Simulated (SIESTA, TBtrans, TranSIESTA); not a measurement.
# Transport through W chain with an S atom bridging one bond (relaxed at zero bias, lead layers held), part 5 of 6

Wanted: T(E) and the current-voltage curve of W chain with an S atom bridging one bond (relaxed at zero bias, lead layers held). The current runs along the third cell vector; the first and last atoms are layers of the leads.

SIESTA 5.4.2, TranSIESTA 5.4.2 and TBtrans 5.4.2; PBEsol, numerical atomic orbitals (DZP), PseudoDojo norm-conserving files converted to PSML; Green functions with half-infinite leads (the session's first sound run).

So far, transmission at the Fermi level: step 5 (T(E) at 0 V, case first run) 4.17; step 11 (bias 0.75 V) 4.12; step 12 (bias 1 V) 3.92; step 13 (bias 1.25 V) 3.71; step 14 (bias 1.5 V) 2.99.

## Step 15: Current against voltage, case first run

This step: PBEsol, numerical atomic orbitals (DZP), PseudoDojo norm-conserving files converted to PSML; open system by non-equilibrium Green functions (SIESTA post-processed).

The currents of all voltages are gathered, beside the estimate that a fixed zero-bias T(E) would give.

Current through one cell, both spins against bias:

```csv
bias (V),self-consistent (μA),from the zero-bias transmission (μA)
0.000,0,0
0.250,80.6,80.7
0.500,161,161
0.750,238,241
1.000,296,319
1.250,358,396
1.500,422,471
```

## Step 16: The open system under bias, case bias reversed, bias -0.25 V

This step: PBEsol, numerical atomic orbitals (DZP), PseudoDojo norm-conserving files converted to PSML; open system by non-equilibrium Green functions (TranSIESTA 5.4.2).

The bias is reversed, starting again from a zero-bias density: -0.25 V.

The input, DEV.fdf:

```
SystemLabel DEV
NumberOfAtoms 13
NumberOfSpecies 2
%block ChemicalSpeciesLabel
  1 74 W
  2 16 S
%endblock ChemicalSpeciesLabel
LatticeConstant 1.0 Ang
%block LatticeVectors
  9.000000 0.000000 0.000000
  0.000000 9.000000 0.000000
  0.000000 0.000000 27.200000
%endblock LatticeVectors
AtomicCoordinatesFormat Ang
%block AtomicCoordinatesAndAtomicSpecies
  4.500000 4.500000 1.125000 1
  4.500000 4.500000 3.375000 1
  4.500000 4.500000 5.625000 1
  4.500000 4.500000 7.875000 1
  4.422304 4.500000 10.138514 1
  4.454104 4.500000 12.398381 1
  6.400418 4.500000 13.600055 2
  4.454080 4.500000 14.800902 1
  4.422296 4.500000 17.061352 1
  4.500000 4.500000 19.325000 1
  4.500000 4.500000 21.575000 1
  4.500000 4.500000 23.825000 1
  4.500000 4.500000 26.075000 1
%endblock AtomicCoordinatesAndAtomicSpecies
XC.Functional GGA
XC.Authors PBEsol
PAO.BasisSize DZP
PAO.EnergyShift 0.01 Ry
PAO.SplitNorm 0.15
Mesh.Cutoff 300 Ry
ElectronicTemperature 300 K
Spin non-polarized
MaxSCFIterations 120
SCF.MustConverge true
SCF.DM.Tolerance 0.002
SCF.H.Tolerance 0.03 eV
TS.SCF.DM.Tolerance 0.0001
TS.SCF.H.Tolerance 3.675e-04 Ry
SCF.Mixer.Method Pulay
SCF.Mixer.Weight 0.1
SCF.Mixer.History 4
WriteMullikenPop 1
%block kgrid.MonkhorstPack
  1 0 0 0.0
  0 1 0 0.0
  0 0 6 0.0
%endblock kgrid.MonkhorstPack
%block TS.Elecs
  Left
  Right
%endblock TS.Elecs
%block TS.Elec.Left
  HS ELEC.TSHS
  DM-init bulk
  chemical-potential Left
  semi-inf-direction -A3
  electrode-position 1
  bulk true
  Eta 0.0001 eV
  Out-of-core true
  tbt.Out-of-core false
%endblock TS.Elec.Left
%block TS.Elec.Right
  HS ELEC.TSHS
  DM-init bulk
  chemical-potential Right
  semi-inf-direction +A3
  electrode-position end -1
  bulk true
  Eta 0.0001 eV
  Out-of-core true
  tbt.Out-of-core false
%endblock TS.Elec.Right
%block TS.ChemPots
  Left
  Right
%endblock TS.ChemPots
%block TS.ChemPot.Left
  mu V/2
  contour.eq
    begin
      C-Left
      T-Left
    end
%endblock TS.ChemPot.Left
%block TS.Contour.C-Left
  part circle
  from -100.0 eV + V/2 to -10 kT + V/2
  points 40
  method g-legendre
%endblock TS.Contour.C-Left
%block TS.Contour.T-Left
  part tail
  from prev to inf
  points 10
  method g-fermi
%endblock TS.Contour.T-Left
%block TS.ChemPot.Right
  mu -V/2
  contour.eq
    begin
      C-Right
      T-Right
    end
%endblock TS.ChemPot.Right
%block TS.Contour.C-Right
  part circle
  from -100.0 eV - V/2 to -10 kT - V/2
  points 40
  method g-legendre
%endblock TS.Contour.C-Right
%block TS.Contour.T-Right
  part tail
  from prev to inf
  points 10
  method g-fermi
%endblock TS.Contour.T-Right
TS.Elecs.Neglect.Principal true
TS.Contours.Eq.Pole 2.5 eV
%block TS.Contours.nEq
  neq
%endblock TS.Contours.nEq
%block TS.Contour.nEq.neq
  part line
  from -|V|/2 - 5 kT to |V|/2 + 5 kT
  delta 0.02 eV
  method mid-rule
%endblock TS.Contour.nEq.neq
SaveElectrostaticPotential true
DM.UseSaveDM true
SolutionMethod transiesta
TS.Voltage -0.25 eV
TS.SCF.dQ.Converge false
TS.Contours.nEq.Eta 0.005 eV
```

The run is started by

```
$ OMP_NUM_THREADS=1 mpirun -n 4 siesta DEV.fdf > reverse.scf-0.25.out
```

What it wrote:

```text
[...]
initatomlists: Number of atoms, orbitals, and projectors:     13   241   402
siesta: k-grid: Number of k-points = 4
ts: Voltage                                         =   -0.2500 Volts
Attempting to read DM, EDM from TSDE file... Succeeded...
InitMesh: MESH = 96 x 96 x 288 = 2654208
[...]
iscf     Eharris(eV)        E_KS(eV)     FreeEng(eV)     dDmax    Ef(eV) dHmax(eV)
[...]
ts-scf:   18   -32186.317460   -32186.321072   -32186.321072  0.000273 -3.754792  0.001315
ts-q:    60.730    54.554     1.349    54.554     1.354 -0.130E-01
[...]
ts-q:    60.730    54.554     1.349    54.554     1.354 -0.130E-01
ts-scf:   21   -32186.328122   -32186.324560   -32186.324560  0.000040 -3.754792  0.001628
[...]
SCF Convergence by DM+H criterion
max |DM_out - DM_in|         :     0.0000402235
max |H_out - H_in|      (eV) :     0.0016279475
     Q(TS) - Q(dev)          :    -0.0129819869
SCF cycle converged after 21 iterations
Total charge                  [Q]  :    173.98702
Excess charge                [dQ]  : -1.29820E-02
siesta:         Total =  -24968.358001
siesta:         Fermi =      -3.754792
dhscf: Vacuum level (max, mean) =    0.219326   -0.021204 eV
Job completed
```

The job ended after 20 s (4 MPI ranks of Arm Neoverse V2, shared host; peak memory 1 GiB).

Electrostatic, mean over the points within 1.5 Å of the atoms' projections. Table of potential energy less that at 0 V, bias -0.25 V by z:

```csv
z (Å),"potential energy less that at 0 V, bias -0.25 V (eV)"
0,-0.125
1,-0.121
2,-0.118
3,-0.114
4,-0.111
5,-0.109
6,-0.109
7,-0.113
8,-0.116
9,-0.110
10,-0.0791
11,-0.0423
12,-0.0352
13,-0.00439
14,-2.8e-4
15,0.0374
16,0.0393
17,0.0694
18,0.0997
19,0.115
20,0.114
21,0.109
22,0.109
23,0.111
24,0.114
25,0.118
26,0.121
27,0.125
```

The open region is not held to a fixed charge; it ends 0.013 electron under neutrality, which is small. Over a third of the bias falls in the electrode layers or within 2 Å of them; a longer scattering region was not tried.

## Step 17: Transmission and current under bias, case bias reversed, bias -0.25 V

This step: PBEsol, numerical atomic orbitals (DZP), PseudoDojo norm-conserving files converted to PSML; open system by non-equilibrium Green functions (TBtrans 5.4.2).

The input, TBT.fdf:

```
TS.Voltage -0.25 eV
%block TBT.k
  1 0 0 0.0
  0 1 0 0.0
  0 0 1 0.0
%endblock TBT.k
%block TBT.Contour.line
  from -2.0125 eV to 2.0125 eV
  delta 0.025 eV
  method mid-rule
%endblock TBT.Contour.line
TBT.T.Bulk true
TBT.DOS.Gf true
TBT.T.Eig 3
TBT.Elecs.Eta 0.0001 eV
TBT.DOS.A true
TBT.Current.Orb true
%include DEV.fdf
```

The run is started by

```
$ OMP_NUM_THREADS=1 mpirun -n 4 tbtrans TBT.fdf > reverse.tbt-0.25.out
```

What it wrote:

```text
[set-up: chosen lines alone; mixer, timer, moment and ruler lines and repeats of a warning are left out throughout]
                           *  WELCOME TO TBtrans  *
reinit: Reading from file TBT.fdf
reinit: System Label: DEV
tbt: Number of transport k-points = 1
tbt: Electronic temperature (reference)             =  300.0000 K
tbt: Voltage                                        =   -0.2500 Volts
tbt:           >> Electrodes <<
tbt: >> Left
tbt:   Chemical shift                               =   -0.125000 eV
tbt:   Electronic temperature                       =  300.000000 K
[...]
tbt:   Chemical shift                               =    0.125000 eV
tbt:   Electronic temperature                       =  300.000000 K
tbt:   Electrode self-energy imaginary Eta          =  0.1000E-03 eV
ts:              >> TBtrans contour <<
 Left principal cell is perfect!
 Right principal cell is perfect!
Region (5): [A]-device
  [ 5 -- 9 ]
  [ 1 -- 4 ]
  [ 5 -- 8 ]
  [ 10 -- 13 ]
  [ 6 -- 9 ]
Region (2): [TRI] device region
tbt: [memory] sum of electrode and sparse: 1.255 MB
tbt: Estimated file size of DEV.TBT.nc: 4.680 MB
[...]
Currents (ensure entire Fermi function window):
Left -> Right, V [V] / I [A]: -.250000     V / -.403218E-04 A
Left -> Right, V [V] / P [W]: -.250000     V / -.503142E-05 W
```

Wall time 2.6 s (4 MPI ranks); peak memory 0.2 GiB.

One spin; bias -0.25 V. Transmission against energy, zero at the mean Fermi level:

```csv
energy (eV),transmission
-2.000,2.66
-1.900,2.71
-1.800,2.76
-1.700,2.80
-1.600,2.83
-1.500,2.85
-1.400,2.87
-1.300,2.89
-1.200,2.90
-1.100,2.92
-1.000,2.97
-0.900,3.28
-0.800,3.72
-0.700,3.77
-0.600,3.81
-0.500,4.05
-0.400,4.11
-0.300,4.15
-0.200,4.17
-0.100,4.17
0.000,4.17
0.100,4.15
0.200,4.12
0.300,4.09
0.400,4.04
0.500,3.99
0.600,3.94
0.700,3.88
0.800,3.82
0.900,3.75
1.000,3.67
1.100,3.58
1.200,3.47
1.300,3.34
1.400,3.17
1.500,2.96
1.600,2.70
1.700,2.15
1.800,1.83
1.900,1.56
2.000,1.30
```

The current is -80.6 μA for both spins, so I/V is 4.16 G0. TBtrans prints one spin, half of that. By hand: Landauer's sum over the window from -0.125 to 0.125 eV: T at five even points is 4.17, 4.17, 4.17, 4.16, 4.14, Simpson's rule gives a mean of 4.16, and I ≈ 77.48 µS × 4.16 × -0.25 V = -80.7 μA, with sharp Fermi edges.

## Step 18: Transmission and current under bias, case bias reversed, bias -0.5 V

The self-consistent run for this step, of the same form as before, is left out; it ended after 15 cycles with 0.014 electron out of balance.

Edit TBT.fdf of step 17 so:

```diff
@@ -1,2 +1,2 @@
-TS.Voltage -0.25 eV
+TS.Voltage -0.5 eV
 %block TBT.k
```

The run is started by

```
$ OMP_NUM_THREADS=1 mpirun -n 4 tbtrans TBT.fdf > reverse.tbt-0.5.out
```

What it wrote:

```text
[set-up: chosen lines alone; mixer, timer, moment and ruler lines and repeats of a warning are left out throughout]
                           *  WELCOME TO TBtrans  *
reinit: Reading from file TBT.fdf
reinit: System Label: DEV
tbt: Number of transport k-points = 1
tbt: Electronic temperature (reference)             =  300.0000 K
tbt: Voltage                                        =   -0.5000 Volts
tbt:           >> Electrodes <<
tbt: >> Left
tbt:   Chemical shift                               =   -0.250000 eV
tbt:   Electronic temperature                       =  300.000000 K
[...]
tbt:   Chemical shift                               =    0.250000 eV
tbt:   Electronic temperature                       =  300.000000 K
tbt:   Electrode self-energy imaginary Eta          =  0.1000E-03 eV
ts:              >> TBtrans contour <<
 Left principal cell is perfect!
 Right principal cell is perfect!
Region (5): [A]-device
  [ 5 -- 9 ]
  [ 1 -- 4 ]
  [ 5 -- 8 ]
  [ 10 -- 13 ]
  [ 6 -- 9 ]
Region (2): [TRI] device region
tbt: [memory] sum of electrode and sparse: 1.255 MB
tbt: Estimated file size of DEV.TBT.nc: 4.680 MB
[...]
Currents (ensure entire Fermi function window):
Left -> Right, V [V] / I [A]: -.500000     V / -.803329E-04 A
Left -> Right, V [V] / P [W]: -.500000     V / -.200132E-04 W
```

Elapsed: 2.8 s, on 4 MPI ranks; peak memory 0.21 GiB.

One spin; bias -0.5 V. Table of transmission by energy, zero at the mean Fermi level:

```csv
energy (eV),transmission
-2.000,2.66
-1.900,2.71
-1.800,2.75
-1.700,2.79
-1.600,2.82
-1.500,2.85
-1.400,2.87
-1.300,2.89
-1.200,2.90
-1.100,2.92
-1.000,3.00
-0.900,3.40
-0.800,3.59
-0.700,3.71
-0.600,3.78
-0.500,3.82
-0.400,4.12
-0.300,4.16
-0.200,4.17
-0.175,4.17
-0.100,4.17
0.000,4.16
0.100,4.14
0.200,4.11
0.300,4.08
0.400,4.04
0.500,3.99
0.600,3.94
0.700,3.89
0.800,3.83
0.900,3.77
1.000,3.69
1.100,3.60
1.200,3.49
1.300,3.35
1.400,3.17
1.500,2.92
1.600,2.31
1.700,2.03
1.800,1.78
1.900,1.51
2.000,1.08
```

The current is -161 μA for both spins, so I/V is 4.15 G0. TBtrans prints one spin, half of that. By hand: Landauer's sum over the window from -0.25 to 0.25 eV: T at five even points is 4.17, 4.17, 4.16, 4.13, 4.09, Simpson's rule gives a mean of 4.15, and I ≈ 77.48 µS × 4.15 × -0.5 V = -161 μA, with sharp Fermi edges.

## Step 19: Self-consistent junction under bias, case bias reversed, bias -0.75 V

This step: PBEsol, numerical atomic orbitals (DZP), PseudoDojo norm-conserving files converted to PSML; open system by non-equilibrium Green functions (TranSIESTA 5.4.2).

The bias moves on to -0.75 V from the last converged density.

Edit DEV.fdf of step 16 so:

```diff
@@ -136,3 +136,3 @@
 SolutionMethod transiesta
-TS.Voltage -0.25 eV
+TS.Voltage -0.75 eV
 TS.SCF.dQ.Converge false
```

The run is started by

```
$ OMP_NUM_THREADS=1 mpirun -n 4 siesta DEV.fdf > reverse.scf-0.75.out
```

What it wrote:

```text
[...]
initatomlists: Number of atoms, orbitals, and projectors:     13   241   402
siesta: k-grid: Number of k-points = 4
ts: Voltage                                         =   -0.7500 Volts
Attempting to read DM, EDM from TSDE file... Succeeded...
InitMesh: MESH = 96 x 96 x 288 = 2654208
[...]
iscf     Eharris(eV)        E_KS(eV)     FreeEng(eV)     dDmax    Ef(eV) dHmax(eV)
[...]
ts-scf:   17   -32186.076260   -32186.085730   -32186.085730  0.000317 -3.754792  0.009687
ts-q:    60.762    54.554     1.333    54.554     1.336 -0.157E-01
[...]
ts-q:    60.761    54.554     1.333    54.554     1.336 -0.160E-01
ts-scf:   20   -32186.091078   -32186.096693   -32186.096693  0.000084 -3.754792  0.003491
[...]
SCF Convergence by DM+H criterion
max |DM_out - DM_in|         :     0.0000837498
max |H_out - H_in|      (eV) :     0.0034905426
     Q(TS) - Q(dev)          :    -0.0160278331
SCF cycle converged after 20 iterations
Total charge                  [Q]  :    173.98397
Excess charge                [dQ]  : -1.60278E-02
siesta:         Total =  -24968.130134
siesta:         Fermi =      -3.754792
dhscf: Vacuum level (max, mean) =    0.343363   -0.024404 eV
Job completed
```

Elapsed: 20 s, on 4 MPI ranks; peak memory 1 GiB.

Electrostatic, mean over the points within 1.5 Å of the atoms' projections. Potential energy less that at 0 V, bias -0.75 V against z:

```csv
z (Å),"potential energy less that at 0 V, bias -0.75 V (eV)"
0,-0.375
1,-0.364
2,-0.353
3,-0.342
4,-0.334
5,-0.327
6,-0.327
7,-0.340
8,-0.353
9,-0.340
10,-0.247
11,-0.135
12,-0.107
13,-0.0134
14,4.3e-4
15,0.103
16,0.101
17,0.140
18,0.268
19,0.326
20,0.330
21,0.319
22,0.321
23,0.330
24,0.340
25,0.352
26,0.363
27,0.375
```

The open region is not held to a fixed charge; it ends 0.016 electron under neutrality, which is small. Over a third of the bias falls in the electrode layers or within 2 Å of them; a longer scattering region was not tried.

## Step 20: Transmission and current under bias, case bias reversed, bias -0.75 V

This step: PBEsol, numerical atomic orbitals (DZP), PseudoDojo norm-conserving files converted to PSML; open system by non-equilibrium Green functions (TBtrans 5.4.2).

Edit TBT.fdf of step 18 so:

```diff
@@ -1,2 +1,2 @@
-TS.Voltage -0.5 eV
+TS.Voltage -0.75 eV
 %block TBT.k
```

The run is started by

```
$ OMP_NUM_THREADS=1 mpirun -n 4 tbtrans TBT.fdf > reverse.tbt-0.75.out
```

What it wrote:

```text
[set-up: chosen lines alone; mixer, timer, moment and ruler lines and repeats of a warning are left out throughout]
                           *  WELCOME TO TBtrans  *
reinit: Reading from file TBT.fdf
reinit: System Label: DEV
tbt: Number of transport k-points = 1
tbt: Electronic temperature (reference)             =  300.0000 K
tbt: Voltage                                        =   -0.7500 Volts
tbt:           >> Electrodes <<
tbt: >> Left
tbt:   Chemical shift                               =   -0.375000 eV
tbt:   Electronic temperature                       =  300.000000 K
[...]
tbt:   Chemical shift                               =    0.375000 eV
tbt:   Electronic temperature                       =  300.000000 K
tbt:   Electrode self-energy imaginary Eta          =  0.1000E-03 eV
ts:              >> TBtrans contour <<
 Left principal cell is perfect!
 Right principal cell is perfect!
Region (5): [A]-device
  [ 5 -- 9 ]
  [ 1 -- 4 ]
  [ 5 -- 8 ]
  [ 10 -- 13 ]
  [ 6 -- 9 ]
Region (2): [TRI] device region
tbt: [memory] sum of electrode and sparse: 1.255 MB
tbt: Estimated file size of DEV.TBT.nc: 4.680 MB
[...]
Currents (ensure entire Fermi function window):
Left -> Right, V [V] / I [A]: -.750000     V / -.119027E-03 A
Left -> Right, V [V] / P [W]: -.750000     V / -.445421E-04 W
```

Wall time 2.8 s (4 MPI ranks); peak memory 0.21 GiB.

One spin; bias -0.75 V. Transmission against energy, zero at the mean Fermi level:

energy (eV), transmission and a bar from the least value:
```
   -2.000       2.60 ###############
   -1.800       2.74 ################
   -1.600       2.81 #################
   -1.400       2.86 #################
   -1.200       2.90 ##################
   -1.000       3.14 ####################
   -0.800       3.53 ########################
   -0.600       3.74 ##########################
   -0.400       3.82 ##########################
   -0.300       4.20 ##############################
   -0.200       4.17 ##############################
    0.000       4.12 #############################
    0.200       4.07 #############################
    0.400       4.02 ############################
    0.600       3.96 ############################
    0.800       3.86 ###########################
    1.000       3.72 #########################
    1.200       3.51 #######################
    1.400       3.09 ####################
    1.600       2.18 ###########
    1.800       1.57 #####
    2.000       1.00
```

The current is -238 μA for both spins, so I/V is 4.10 G0. TBtrans prints one spin, half of that.

## Step 21: Side by side

Results by setting:

```csv
bias (V),"current (A, both spins)"
-0.75,-2.38e-4
-0.5,-1.61e-4
-0.25,-8.06e-5
0.25,8.06e-5
0.5,1.61e-4
0.75,2.38e-4
1,2.96e-4
1.25,3.58e-4
1.5,4.22e-4
```

The runs together. Transmission against energy, zero at the mean Fermi level:

```csv
energy (eV),-0.75 = 0.75,-0.25 = 0.25,1,1.5
-2.0000,2.60,2.66,2.13,2.13
-1.7500,2.76,2.78,2.68,1.89
-1.5000,2.84,2.85,2.81,2.70
-1.2500,2.89,2.90,2.88,2.91
-1.0000,3.14,2.97,3.27,3.30
-0.7500,3.61,3.75,3.68,3.63
-0.5000,3.79,4.05,3.80,3.75
-0.4500,3.81,4.09,3.81,3.76
-0.3000,4.20,4.15,3.36,3.29
-0.2500,4.19,4.16,3.30,3.31
-0.1000,4.14,4.17,3.87,2.96
0.0000,4.12,4.17,3.92,2.99
0.2500,4.06,4.10,3.97,3.82
0.4500,4.01,4.02,3.99,3.93
0.5000,3.99,3.99,3.99,3.95
0.6000,3.96,3.94,3.97,3.96
0.7500,3.89,3.85,3.91,3.91
1.0000,3.72,3.67,3.66,3.58
1.2500,3.43,3.41,3.23,2.53
1.5000,2.45,2.96,2.11,1.33
1.7500,1.75,1.97,1.14,0.991
2.0000,0.996,1.30,0.994,0.990
```

## Step 22: Current against voltage, case bias reversed

This step: PBEsol, numerical atomic orbitals (DZP), PseudoDojo norm-conserving files converted to PSML; open system by non-equilibrium Green functions (SIESTA post-processed).

Table of current through one cell, both spins by bias:

```csv
bias (V),self-consistent (μA),from the zero-bias transmission (μA)
0.000,0,0
-0.250,-80.6,-80.7
-0.500,-161,-161
-0.750,-238,-241
```

[end of part 5 of 6]

[Logs are printed without paths, hosts, clocks, repeated set-up lines and the standing remarks that a program may print on its own settings, such as how far it seeks lower states.]

[Hosts, paths, dates, database ids (printed as entryN), source tags and the programs' standing remarks are cut or masked in the printed files.]

[The hand estimate by Mott's formula is printed only where it lies within 25 % of the full integral.]
